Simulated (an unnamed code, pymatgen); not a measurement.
## SrRhS₃, a series: strain component yz (engineering shear)

```cif
data_sample
_cell_length_a 4.67493
_cell_length_b 4.67493
_cell_length_c 4.67493
_cell_angle_alpha 90.0000
_cell_angle_beta 90.0000
_cell_angle_gamma 90.0000
_space_group_name_H-M_alt 'Pm-3m'
_space_group_IT_number 221
loop_
_space_group_symop_operation_xyz
  'x,y,z'
  '-x,-y,-z'
  '-y,x,z'
  'y,-x,-z'
  '-x,-y,z'
  'x,y,-z'
  'y,-x,z'
  '-y,x,-z'
  'x,-y,-z'
  '-x,y,z'
  '-y,-x,-z'
  'y,x,z'
  '-x,y,-z'
  'x,-y,z'
  'y,x,-z'
  '-y,-x,z'
  'z,x,y'
  '-z,-x,-y'
  'z,-y,x'
  '-z,y,-x'
  'z,-x,-y'
  '-z,x,y'
  'z,y,-x'
  '-z,-y,x'
  '-z,x,-y'
  'z,-x,y'
  '-z,-y,-x'
  'z,y,x'
  '-z,-x,y'
  'z,x,-y'
  '-z,y,x'
  'z,-y,-x'
  'y,z,x'
  '-y,-z,-x'
  'x,z,-y'
  '-x,-z,y'
  '-y,z,-x'
  'y,-z,x'
  '-x,z,y'
  'x,-z,-y'
  '-y,-z,x'
  'y,z,-x'
  '-x,-z,-y'
  'x,z,y'
  'y,-z,-x'
  '-y,z,x'
  'x,-z,y'
  '-x,z,-y'
loop_
_atom_site_label
_atom_site_type_symbol
_atom_site_fract_x
_atom_site_fract_y
_atom_site_fract_z
_atom_site_occupancy
  Rh1 Rh 0.500000 0.500000 0.500000 1
  Sr1 Sr 0.000000 0.000000 0.000000 1
  S1 S 0.000000 0.500000 0.500000 1
```

A made-up structure: cell and coordinates come from a PBEsol relaxation of a made-up starting structure.

The pattern is calculated, not measured: kinematic powder X-ray diffraction, neutral independent atoms without anomalous dispersion, Lorentz-polarisation factor of an unpolarised beam without monochromator (pymatgen; isotropic B of 1.18 Å² (Rh), 1.56 Å² (Sr) and 1.66 Å² (S)).

Radiation: Co Kα (mean) X-rays, λ = 1.79026 Å; lines of intensity 1 or more. The frame has x along a, y in the ab plane and z along c*. The series: strain component yz (engineering shear), fractional coordinates held.

Lines within 0.002° are merged and each list is scaled to its strongest, cut at its first lines and, in the strained lists, at 1. Unstrained pattern:

| 2θ (°) | d (Å) | I | hkl |
| --- | --- | --- | --- |
| 22.078 | 4.6749 | 14.4 | 100 |
| 31.422 | 3.3057 | 100.0 | 110 |
| 38.737 | 2.6991 | 9.2 | 111 |
| 45.033 | 2.3375 | 57.8 | 200 |
| 50.700 | 2.0907 | 4.9 | 210 |
| 55.941 | 1.9085 | 36.6 | 211 |
| 65.581 | 1.6528 | 32.5 | 220 |
| 70.119 | 1.5583 | 2.1 | 221, 300 |
| 74.529 | 1.4783 | 14.3 | 310 |
| 78.847 | 1.4095 | 2.0 | 311 |
| 83.102 | 1.3495 | 10.1 | 222 |

Strain -0.005: cell a = 4.6749 Å, b = 4.6749 Å, c = 4.6749 Å, α = 90.29°, β = 90.00°, γ = 90.00°; space group Cmmm.

```csv
2θ (°),I,hkl
22.078,21.7,"100, 010"
31.342,25.2,0 1 -1
31.422,100.0,110
31.503,24.8,011
38.670,7.0,1 1 -1
38.805,6.9,111
45.033,86.7,"200, 020"
50.592,1.2,0 2 -1
50.701,4.9,"210, 120"
50.809,1.2,021
55.840,18.4,1 2 -1
55.890,9.2,2 1 -1
55.992,9.1,211
56.043,18.2,121
65.397,8.2,0 2 -2
65.582,32.5,220
65.767,8.0,022
74.399,3.6,0 3 -1
74.529,14.3,"310, 130"
74.661,3.6,031
78.720,1.0,1 3 -1
82.933,7.6,2 2 -2
83.272,7.5,222
```

Strain -0.02: cell a = 4.6749 Å, b = 4.6752 Å, c = 4.6752 Å, α = 91.15°, β = 90.00°, γ = 90.00°; space group Cmmm.

```csv
2θ (°),I,hkl
22.078,7.2,100
22.081,14.4,010
31.103,25.7,0 1 -1
31.425,100.0,110
31.748,24.3,011
38.472,7.1,1 1 -1
39.009,6.8,111
45.033,28.9,200
45.040,57.8,020
50.273,1.2,0 2 -1
50.702,2.4,210
50.707,2.4,120
51.142,1.2,021
55.542,18.7,1 2 -1
55.741,9.2,2 1 -1
56.146,9.0,211
56.353,17.9,121
64.852,8.4,0 2 -2
65.587,32.5,220
66.329,7.8,022
74.018,3.7,0 3 -1
74.530,7.2,310
74.541,7.2,130
75.065,3.5,031
78.346,1.0,1 3 -1
82.435,7.8,2 2 -2
```

At strain -0.02, 110 at 31.422° splits into 31.103° (0 1 -1), 31.425° (110) and 31.748° (011); 200 at 45.033° hardly moves; 211 at 55.941° splits into 55.542° (1 2 -1), 55.741° (2 1 -1), 56.146° (211) and 56.353° (121); 220 at 65.581° splits into 64.852° (0 2 -2), 65.587° (220) and 66.329° (022). The symmetry falls from Pm-3m to Cmmm. A line shifts by Δ(2θ) = −2 tan θ Δd/d, more at high angle for equal Δd/d.

**Question.** Another member of the series gives these lines. What strain (same component and sign)?

```
2θ (°)      I
22.078   21.7
31.262   25.3
31.423  100.0
31.584   24.7
38.604    7.0
38.872    6.8
45.033   86.7
50.485    1.2
50.701    4.9
50.919    1.2
55.740   18.5
55.840    9.2
56.043    9.1
56.145   18.1
65.215    8.3
65.583   32.5
65.953    8.0
74.271    3.6
```

The line 022 stands at 65.767° for -0.005 and 66.329° for -0.02. Here it is at 65.953°, which interpolates to -0.0100. Strain -0.01; cell a = 4.6749 Å, b = 4.6750 Å, c = 4.6750 Å, α = 90.57°, β = 90.00°, γ = 90.00°.

Measured cost of this study's runs, whether or not they are used above (SrRhS3), all on 4 threads of Intel Xeon Platinum 8375C at 2.90GHz (Ice Lake), shared host:

| program | run | level | atoms | k-mesh | cutoff | runs | wall time |
| --- | --- | --- | --- | --- | --- | --- | --- |
| pymatgen | X-ray powder pattern | – | – | – | – | 3 | 1.4 s each |
| unnamed code | cell relaxation | PBEsol | 5 | 6×6×6 | 420 eV | 1 | 4.6 s |

[Logs are printed without paths, hosts, clocks, repeated set-up lines and the standing remarks that a program may print on its own settings, such as how far it seeks lower states.]

[A formula made up here can match a known compound.]
